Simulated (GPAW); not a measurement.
## Cutoff, mesh and smearing for a 6-layer slab of Fe(100)

How do cutoff, mesh, smearing and the dipole layer change the work function of a 6-layer slab of Fe(100)?

Calculated with GPAW 26.7.0; GPAW, PAW setups; slab in vacuum.

**1. The starting structure**

The cell holds 6 atoms: 6 Fe. Cell: a = 2.870 Å, b = 2.870 Å, c = 25.175 Å, α = 90.0°, β = 90.0°, γ = 90.0°. Vacuum lies along c.

**2. Relaxing the atoms**

Forces are removed first; all later runs use this geometry. The lowest 3 atoms are held at bulk positions and keep their forces.

Contents of run.py:

```python
import json
import numpy as np
from ase import Atoms
from ase.constraints import FixAtoms
from ase.optimize import BFGS
from gpaw import GPAW, PW

slab = Atoms(
    ['Fe', 'Fe', 'Fe', 'Fe', 'Fe', 'Fe'],
    positions=[
        [1.43500, 1.43500, 9.00000],
        [0.00000, 0.00000, 10.43500],
        [1.43500, 1.43500, 11.87000],
        [0.00000, 0.00000, 13.30500],
        [1.43500, 1.43500, 14.74000],
        [0.00000, 0.00000, 16.17500]],
    cell=[[2.87, 0.0, 0.0], [0.0, 2.87, 0.0], [0.0, 0.0, 25.175]],
    pbc=[True, True, False],
    magmoms=[2.5, 2.5, 2.5, 2.5, 2.5, 2.5])

slab.calc = GPAW(mode=PW(400), xc='PBE', kpts={'size': (11, 11, 1), 'gamma': True},
                 occupations={'name': 'fermi-dirac', 'width': 0.1}, nbands='140%',
                 convergence={'density': 0.0001}, maxiter=200,
                 poissonsolver={'dipolelayer': 'xy'},
                 symmetry={'tolerance': 1e-3, 'extra_ids': [1, 1, 1, 0, 0, 0]}, txt='slab.txt')
result = {}
slab.set_constraint(FixAtoms([0, 1, 2]))
path = []
opt = BFGS(slab, maxstep=0.2)
opt.attach(lambda: path.append((slab.get_potential_energy(), slab.positions.tolist(), slab.get_forces().tolist())))
result['relaxed'] = bool(opt.run(fmax=0.05, steps=30))
result['path'] = path
energy = slab.get_potential_energy()
fermi = slab.calc.get_fermi_level()
v = slab.calc.get_electrostatic_potential().mean((0, 1)) - fermi
n = slab.calc.get_pseudo_density().mean((0, 1))
L = slab.cell[2, 2]
z = np.arange(len(v)) * L / len(v)
low, high = slab.positions[:, 2].min(), slab.positions[:, 2].max()
below, above = np.interp([low - 6.8, high + 6.8], z, v)
slopes = [np.interp(x, z, np.gradient(v, z)) for x in (low - 6.8, high + 6.8)]
eps = np.array([[slab.calc.get_eigenvalues(k, s) for k in range(len(slab.calc.get_ibz_k_points()))]
                for s in range(slab.calc.get_number_of_spins())]) - fermi
top, bottom = eps[eps < 0].max(), eps[eps > 0].min()
dipole = slab.get_dipole_moment()[2]
print(f'energy {energy:.4f} eV, Fermi level {fermi:.4f} eV, dipole {dipole:.5f} e A')
print(f'potential 6.8 A off the faces, from the Fermi level: lower {below:.4f} eV, upper {above:.4f} eV')
print(f'slope of the potential there: lower {slopes[0]:.5f}, upper {slopes[1]:.5f} eV/A')
print(f'nearest levels on the mesh: {top:.4f} and {bottom:.4f} eV')
print('magnetic moment', round(slab.get_magnetic_moment(), 3))
result.update(energy=energy, fermi=fermi, dipole=dipole, below=below, above=above, slopes=slopes, edges=[top, bottom],
              z=z.tolist(), v=v.tolist(), n=n.tolist(), positions=slab.positions.tolist(),
              forces=slab.get_forces(apply_constraint=False).tolist(), moments=slab.get_magnetic_moments().tolist())
json.dump(result, open('result.json', 'w'))
```

Command:

```sh
OMP_NUM_THREADS=1 OPENBLAS_NUM_THREADS=1 python run.py
```

Output:

```text
Step          Energy          fmax
BFGS:    0      -50.965335        0.307802
BFGS:    1      -50.967603        0.249712
BFGS:    2      -50.972953        0.070325
BFGS:    3      -50.973072        0.061802
BFGS:    4      -50.973330        0.041653
energy -50.8600 eV, Fermi level 0.8815 eV, dipole -0.00049 e A
potential 6.8 A off the faces, from the Fermi level: lower 3.9046 eV, upper 3.9062 eV
slope of the potential there: lower -0.00003, upper 0.00004 eV/A
nearest levels on the mesh: -0.0044 and 0.0006 eV
magnetic moment 15.821
```

Elapsed: 23 min, on 1 thread of Arm Neoverse V1, shared host; peak memory 0.32 GiB.

Relaxation path:

```tsv
step	energy less that of the first step (eV)	largest force (eV/Å)
1	0.0000	0.3078
2	-0.0023	0.2497
3	-0.0080	0.0703
4	-0.0081	0.0618
5	-0.0085	0.0417
```

The atoms that moved most (Å):

```tsv
atom	dx	dy	dz	length
Fe6	0.000	0.000	-0.030	0.030
Fe5	0.000	0.000	0.020	0.020
Fe4	0.000	0.000	0.005	0.005
```

The relaxed structure:

```xyz
6
Lattice="2.8700 0.0000 0.0000 0.0000 2.8700 0.0000 0.0000 0.0000 25.1750" Properties=species:S:1:pos:R:3
Fe    1.4350    1.4350    9.0000
Fe    0.0000    0.0000   10.4350
Fe    1.4350    1.4350   11.8700
Fe    0.0000    0.0000   13.3101
Fe    1.4350    1.4350   14.7603
Fe    0.0000    0.0000   16.1451
```

This step gave:

```
dipole along the normal                    : -4.88e-4 e·Å
levels nearest the Fermi level on the mesh : -0.004363, 5.92e-4 eV from the Fermi level
upper work function                        : 3.906 eV
lower work function                        : 3.905 eV
site moments                               : 2.947, 2.425, 2.444, 2.465, 2.386, 2.926 μB
sum of the site moments                    : 15.59 μB
```

The electrostatic potential energy of an electron (without an applied field's), less the Fermi level, planar mean oscillates, so the rows of the table below give means over windows of 1.42 Å about each position, cut where the curve ends. Its maxima inside the range that stand out by 2 % of the span (Å: eV): 9.8: -5.46, 11.1: -5.33, 12.6: -5.19, 14.1: -5.10, 15.4: -6.14. Its minima: 9.0: -14.6, 10.4: -14.4, 11.9: -14.4, 13.3: -14.4, 14.8: -14.5, 16.2: -14.6.

Table of electrostatic potential energy of an electron (without an applied field's), less the Fermi level, planar mean by z; means over each step:

```tsv
z (Å)	electrostatic potential energy of an electron (without an applied field's), less the Fermi level, planar mean (eV)
0.71	3.90
2.13	3.90
3.55	3.90
4.97	3.90
6.39	3.80
7.81	0.991
9.23	-9.67
10.65	-9.72
12.07	-9.62
13.49	-9.59
14.91	-9.97
16.33	-8.70
17.75	2.81
19.17	3.87
20.59	3.90
22.01	3.91
23.43	3.91
24.85	3.91
```

The pseudo valence density, planar mean oscillates, so the rows of the table below give means over windows of 1.47 Å about each position, cut where the curve ends. Its maxima inside the range that stand out by 2 % of the span (Å: e/Å³): 9.0: 1.03, 10.5: 1.03, 12.0: 1.00, 13.2: 0.998, 14.7: 1.02, 16.2: 1.03. Its minima: 9.7: 0.433, 11.1: 0.428, 12.6: 0.424, 14.1: 0.420, 15.5: 0.460.

Table of pseudo valence density, planar mean by z; means over each step:

z (Å), pseudo valence density, planar mean (e/Å³) and a bar:
```
     3.68       0.00 
     5.15       0.00 
     6.62       0.01 
     8.09       0.21 #########
     9.55       0.67 ############################
    11.03       0.68 #############################
    12.50       0.68 #############################
    13.97       0.68 ############################
    15.44       0.71 ##############################
    16.91       0.31 #############
    18.38       0.01 
    19.85       0.00 
    21.32       0.00
```

Site moment by atom:

```tsv
atom	site moment (μB)
Fe1	2.95
Fe2	2.43
Fe3	2.44
Fe4	2.47
Fe5	2.39
Fe6	2.93
```

The relaxation lowered the energy of the cell by 0.00846 eV (energies extrapolated to zero smearing; the optimiser's log prints free energies). The largest force left on a free atom is 0.042 eV/Å.

**3. The slab's potential**

The work function is the vacuum plateau of the electrostatic potential less the Fermi level; a dipole layer lets the two faces have plateaus of their own.

Edit run.py of step 2 so:

```diff
@@ -3,4 +3,2 @@
 from ase import Atoms
-from ase.constraints import FixAtoms
-from ase.optimize import BFGS
 from gpaw import GPAW, PW
@@ -13,5 +11,5 @@
         [1.43500, 1.43500, 11.87000],
-        [0.00000, 0.00000, 13.30500],
-        [1.43500, 1.43500, 14.74000],
-        [0.00000, 0.00000, 16.17500]],
+        [0.00000, 0.00000, 13.31010],
+        [1.43500, 1.43500, 14.76029],
+        [0.00000, -0.00000, 16.14506]],
     cell=[[2.87, 0.0, 0.0], [0.0, 2.87, 0.0], [0.0, 0.0, 25.175]],
@@ -22,12 +20,6 @@
                  occupations={'name': 'fermi-dirac', 'width': 0.1}, nbands='140%',
-                 convergence={'density': 0.0001}, maxiter=200,
+                 convergence={'density': 1e-05}, maxiter=200,
                  poissonsolver={'dipolelayer': 'xy'},
-                 symmetry={'tolerance': 1e-3, 'extra_ids': [1, 1, 1, 0, 0, 0]}, txt='slab.txt')
+                 symmetry={'tolerance': 1e-3}, txt='slab.txt')
 result = {}
-slab.set_constraint(FixAtoms([0, 1, 2]))
-path = []
-opt = BFGS(slab, maxstep=0.2)
-opt.attach(lambda: path.append((slab.get_potential_energy(), slab.positions.tolist(), slab.get_forces().tolist())))
-result['relaxed'] = bool(opt.run(fmax=0.05, steps=30))
-result['path'] = path
 energy = slab.get_potential_energy()
```

Output:

```text
energy -50.8600 eV, Fermi level 0.8817 eV, dipole -0.00081 e A
potential 6.8 A off the faces, from the Fermi level: lower 3.9042 eV, upper 3.9058 eV
slope of the potential there: lower 0.00002, upper -0.00001 eV/A
nearest levels on the mesh: -0.0044 and 0.0006 eV
magnetic moment 15.821
```

It took 7.4 min on 1 thread; peak memory 0.32 GiB.

This step gave:

- dipole along the normal: -8.13e-4 e·Å
- levels nearest the Fermi level on the mesh: -0.004364, 5.84e-4 eV from the Fermi level
- lower work function: 3.904 eV

The electrostatic potential energy of an electron (without an applied field's), less the Fermi level, planar mean oscillates, so the rows of the table below give means over windows of 1.42 Å about each position, cut where the curve ends. Its maxima inside the range that stand out by 2 % of the span (Å: eV): 9.8: -5.46, 11.1: -5.33, 12.6: -5.19, 14.1: -5.10, 15.4: -6.14. Its minima: 9.0: -14.6, 10.4: -14.4, 11.9: -14.4, 13.3: -14.4, 14.8: -14.5, 16.2: -14.6.

Electrostatic potential energy of an electron (without an applied field's), less the Fermi level, planar mean against z; means over each step:

(Unchanged from step 2.)

The pseudo valence density, planar mean oscillates, so the rows of the table below give means over windows of 1.47 Å about each position, cut where the curve ends. Its maxima inside the range that stand out by 2 % of the span (Å: e/Å³): 9.0: 1.03, 10.5: 1.03, 12.0: 1.00, 13.2: 0.998, 14.7: 1.02, 16.2: 1.03. Its minima: 9.7: 0.433, 11.1: 0.428, 12.6: 0.424, 14.1: 0.420, 15.5: 0.460.

The pseudo valence density, planar mean by z; means over each step:

```tsv
z (Å)	pseudo valence density, planar mean (e/Å³)
3.68	6.2e-6
5.15	1.8e-4
6.62	0.00561
8.09	0.215
9.55	0.675
11.03	0.683
12.50	0.680
13.97	0.675
15.44	0.712
16.91	0.310
18.38	0.00801
19.85	2.5e-4
21.32	8.5e-6
```

Force by atom:

```tsv
atom	x (eV/Å)	y (eV/Å)	z (eV/Å)	size
Fe1	0.000	0.000	0.273	0.273
Fe2	0.000	0.000	-0.303	0.303
Fe3	0.000	0.000	0.086	0.086
Fe4	0.000	0.000	-0.042	0.042
Fe5	0.000	0.000	0.027	0.027
Fe6	0.000	0.000	-0.041	0.041
```

The potential is flat to 1.7e-5 eV/Å where it is read, so the vacuum is wide enough.

**4. Cutoff 200**

The cutoff limits how sharply the smooth valence waves can vary, which tells mostly near the atoms.

Edit run.py of step 3 so:

```diff
@@ -18,3 +18,3 @@
 
-slab.calc = GPAW(mode=PW(400), xc='PBE', kpts={'size': (11, 11, 1), 'gamma': True},
+slab.calc = GPAW(mode=PW(200), xc='PBE', kpts={'size': (11, 11, 1), 'gamma': True},
                  occupations={'name': 'fermi-dirac', 'width': 0.1}, nbands='140%',
```

Output:

```text
energy -41.0607 eV, Fermi level 0.8136 eV, dipole -0.00068 e A
potential 6.8 A off the faces, from the Fermi level: lower 4.0244 eV, upper 4.0215 eV
slope of the potential there: lower -0.00898, upper 0.00939 eV/A
nearest levels on the mesh: -0.0053 and 0.0108 eV
magnetic moment 16.001
```

It took 3.1 min on 1 thread; peak memory 0.19 GiB.

The run finished. A setting was moved off its sound value on purpose, so it serves as a test and not as the result.

The fault put into the input: a cutoff under that of the base run: the energy of the cell lies 9.8 eV from the base value (ecut = 200).

Side by side:

```tsv
quantity	this run	sound run	difference
upper work function (eV)	4.0215	3.9058	0.116
lower work function (eV)	4.0244	3.9042	0.120
sum of the site moments (μB)	15.789	15.593	0.196
```

One result that differs is the lower work function, 4.02 eV against 3.90 eV.

**5. Cutoff 300**

The cutoff limits how sharply the smooth valence waves can vary, which tells mostly near the atoms.

Edit run.py of step 4 so:

```diff
@@ -18,3 +18,3 @@
 
-slab.calc = GPAW(mode=PW(200), xc='PBE', kpts={'size': (11, 11, 1), 'gamma': True},
+slab.calc = GPAW(mode=PW(300), xc='PBE', kpts={'size': (11, 11, 1), 'gamma': True},
                  occupations={'name': 'fermi-dirac', 'width': 0.1}, nbands='140%',
```

Output:

```text
energy -50.0516 eV, Fermi level 0.8863 eV, dipole -0.00077 e A
potential 6.8 A off the faces, from the Fermi level: lower 3.9072 eV, upper 3.9096 eV
slope of the potential there: lower 0.00032, upper -0.00003 eV/A
nearest levels on the mesh: -0.0034 and 0.0087 eV
magnetic moment 15.756
```

Wall time 5.4 min (1 thread); peak memory 0.24 GiB.

The run finished. A setting was moved off its sound value on purpose, so it serves as a test and not as the result.

The fault put into the input: a cutoff under that of the base run: the energy of the cell lies 0.81 eV from the base value (ecut = 300).

Side by side:

```tsv
quantity	this run	sound run	difference
upper work function (eV)	3.9096	3.9058	0.00385
lower work function (eV)	3.9072	3.9042	0.00302
sum of the site moments (μB)	15.485	15.593	-0.108
```

**6. Cutoff 700: ecut = 700**

The cutoff limits how sharply the smooth valence waves can vary, which tells mostly near the atoms.

Edit run.py of step 5 so:

```diff
@@ -18,3 +18,3 @@
 
-slab.calc = GPAW(mode=PW(300), xc='PBE', kpts={'size': (11, 11, 1), 'gamma': True},
+slab.calc = GPAW(mode=PW(700), xc='PBE', kpts={'size': (11, 11, 1), 'gamma': True},
                  occupations={'name': 'fermi-dirac', 'width': 0.1}, nbands='140%',
```

Output:

```text
energy -51.6110 eV, Fermi level 0.8811 eV, dipole -0.00081 e A
potential 6.8 A off the faces, from the Fermi level: lower 3.8996 eV, upper 3.9011 eV
slope of the potential there: lower 0.00015, upper -0.00016 eV/A
nearest levels on the mesh: -0.0043 and 0.0022 eV
magnetic moment 15.814
```

Elapsed: 20 min, on 1 thread; peak memory 0.58 GiB.

This step gave:

```
levels nearest the Fermi level on the mesh : -0.004301, 0.002237 eV from the Fermi level
upper work function                        : 3.901 eV
lower work function                        : 3.900 eV
site moments                               : 2.948, 2.427, 2.445, 2.467, 2.388, 2.928 μB
sum of the site moments                    : 15.60 μB
```

The electrostatic potential energy of an electron (without an applied field's), less the Fermi level, planar mean oscillates, so the rows of the table below give means over windows of 1.42 Å about each position, cut where the curve ends. Its maxima inside the range that stand out by 2 % of the span (Å: eV): 9.8: -5.46, 11.2: -5.29, 12.6: -5.19, 14.0: -5.12, 15.4: -6.14. Its minima: 9.0: -14.5, 10.5: -14.5, 11.9: -14.4, 13.3: -14.4, 14.8: -14.5, 16.1: -14.6.

The electrostatic potential energy of an electron (without an applied field's), less the Fermi level, planar mean by z; means over each step:

```tsv
z (Å)	electrostatic potential energy of an electron (without an applied field's), less the Fermi level, planar mean (eV)
0.71	3.90
2.13	3.90
3.55	3.90
4.97	3.90
6.39	3.80
7.81	0.997
9.23	-9.68
10.65	-9.71
12.07	-9.60
13.49	-9.57
14.91	-9.99
16.33	-8.70
17.75	2.82
19.17	3.86
20.59	3.90
22.01	3.90
23.43	3.90
24.85	3.90
```

The pseudo valence density, planar mean oscillates, so the rows of the table below give means over windows of 1.42 Å about each position, cut where the curve ends. Its maxima inside the range that stand out by 2 % of the span (Å: e/Å³): 9.0: 1.02, 10.4: 1.03, 11.8: 1.02, 13.4: 1.02, 14.8: 1.04, 16.2: 1.01. Its minima: 9.8: 0.431, 11.2: 0.427, 12.6: 0.424, 14.0: 0.420, 15.4: 0.457.

Pseudo valence density, planar mean against z; means over each step:

```tsv
z (Å)	pseudo valence density, planar mean (e/Å³)
3.55	4.2e-6
4.97	1.2e-4
6.39	0.00321
7.81	0.0990
9.23	0.653
10.65	0.679
12.07	0.678
13.49	0.675
14.91	0.690
16.33	0.591
17.75	0.0342
19.17	0.00120
20.59	4.3e-5
```

Force by atom:

```tsv
atom	x (eV/Å)	y (eV/Å)	z (eV/Å)	size
Fe1	0.000	0.000	0.280	0.280
Fe2	0.000	0.000	-0.301	0.301
Fe3	0.000	0.000	0.088	0.088
Fe4	0.000	0.000	-0.043	0.043
Fe5	0.000	0.000	0.022	0.022
Fe6	0.000	0.000	-0.045	0.045
```

The upper face's work function is 3.901 eV, against 3.906 eV in the first plane-wave PBE run at this geometry.

**7. K mesh 4×4**

The mesh in the plane samples the bands: a metal's Fermi level needs it dense, and band edges must lie on it.

Edit run.py of step 6 so:

```diff
@@ -18,3 +18,3 @@
 
-slab.calc = GPAW(mode=PW(700), xc='PBE', kpts={'size': (11, 11, 1), 'gamma': True},
+slab.calc = GPAW(mode=PW(400), xc='PBE', kpts={'size': (4, 4, 1), 'gamma': True},
                  occupations={'name': 'fermi-dirac', 'width': 0.1}, nbands='140%',
```

Output:

```text
energy -50.6649 eV, Fermi level 0.8905 eV, dipole -0.00085 e A
potential 6.8 A off the faces, from the Fermi level: lower 3.9369 eV, upper 3.9393 eV
slope of the potential there: lower 0.00002, upper -0.00001 eV/A
nearest levels on the mesh: -0.0021 and 0.0355 eV
magnetic moment 15.261
```

It took 2.3 min on 1 thread; peak memory 0.23 GiB.

The run finished with changed settings (kpts = [4, 4]); it serves as a test.

The two runs compared:

```tsv
quantity	this run	sound run	difference
upper work function (eV)	3.9393	3.9058	0.0336
lower work function (eV)	3.9369	3.9042	0.0327
sum of the site moments (μB)	15.127	15.593	-0.466
```

The two runs differ clearly in the upper work function: 3.94 eV against 3.91 eV.

**8. K mesh 7×7**

The mesh in the plane samples the bands: a metal's Fermi level needs it dense, and band edges must lie on it.

Edit run.py of step 7 so:

```diff
@@ -18,3 +18,3 @@
 
-slab.calc = GPAW(mode=PW(400), xc='PBE', kpts={'size': (4, 4, 1), 'gamma': True},
+slab.calc = GPAW(mode=PW(400), xc='PBE', kpts={'size': (7, 7, 1), 'gamma': True},
                  occupations={'name': 'fermi-dirac', 'width': 0.1}, nbands='140%',
```

Output:

```text
energy -50.8567 eV, Fermi level 0.8762 eV, dipole -0.00074 e A
potential 6.8 A off the faces, from the Fermi level: lower 3.9055 eV, upper 3.9056 eV
slope of the potential there: lower 0.00002, upper -0.00001 eV/A
nearest levels on the mesh: -0.0152 and 0.0162 eV
magnetic moment 15.903
```

Elapsed: 5.6 min, on 1 thread; peak memory 0.25 GiB.

The run finished with changed settings (kpts = [7, 7]); it serves as a test.

The two runs compared:

```tsv
quantity	this run	sound run	difference
upper work function (eV)	3.9056	3.9058	-1.7e-4
lower work function (eV)	3.9055	3.9042	0.00135
sum of the site moments (μB)	15.654	15.593	0.0615
```

**9. K mesh 16×16: kpts = [16, 16]**

The mesh in the plane samples the bands: a metal's Fermi level needs it dense, and band edges must lie on it.

Edit run.py of step 8 so:

```diff
@@ -18,3 +18,3 @@
 
-slab.calc = GPAW(mode=PW(400), xc='PBE', kpts={'size': (7, 7, 1), 'gamma': True},
+slab.calc = GPAW(mode=PW(400), xc='PBE', kpts={'size': (16, 16, 1), 'gamma': True},
                  occupations={'name': 'fermi-dirac', 'width': 0.1}, nbands='140%',
```

Output:

```text
energy -50.8645 eV, Fermi level 0.8828 eV, dipole -0.00082 e A
potential 6.8 A off the faces, from the Fermi level: lower 3.9039 eV, upper 3.9056 eV
slope of the potential there: lower 0.00002, upper -0.00001 eV/A
nearest levels on the mesh: -0.0017 and 0.0003 eV
magnetic moment 15.79
```

The job ended after 15 min (1 thread; peak memory 0.47 GiB).

Numbers from this step:

```yaml
dipole_along_the_normal: -8.17e-4 e·Å
levels_nearest_the_fermi_level_on_the_mesh: -0.001687, 3.41e-4 eV from the Fermi level
upper_work_function: 3.906 eV
lower_work_function: 3.904 eV
site_moments: 2.944, 2.419, 2.441, 2.463, 2.380, 2.924 μB
sum_of_the_site_moments: 15.57 μB
```

The upper face's work function is 3.906 eV, against 3.906 eV in the first plane-wave PBE run at this geometry.

[end of part 1 of 2]

[Logs are printed without paths, hosts, clocks, repeated set-up lines and the standing remarks that a program may print on its own settings, such as how far it seeks lower states.]

[Hosts, paths, dates, database ids (printed as entryN), source tags and the programs' standing remarks are cut or masked in the printed files.]
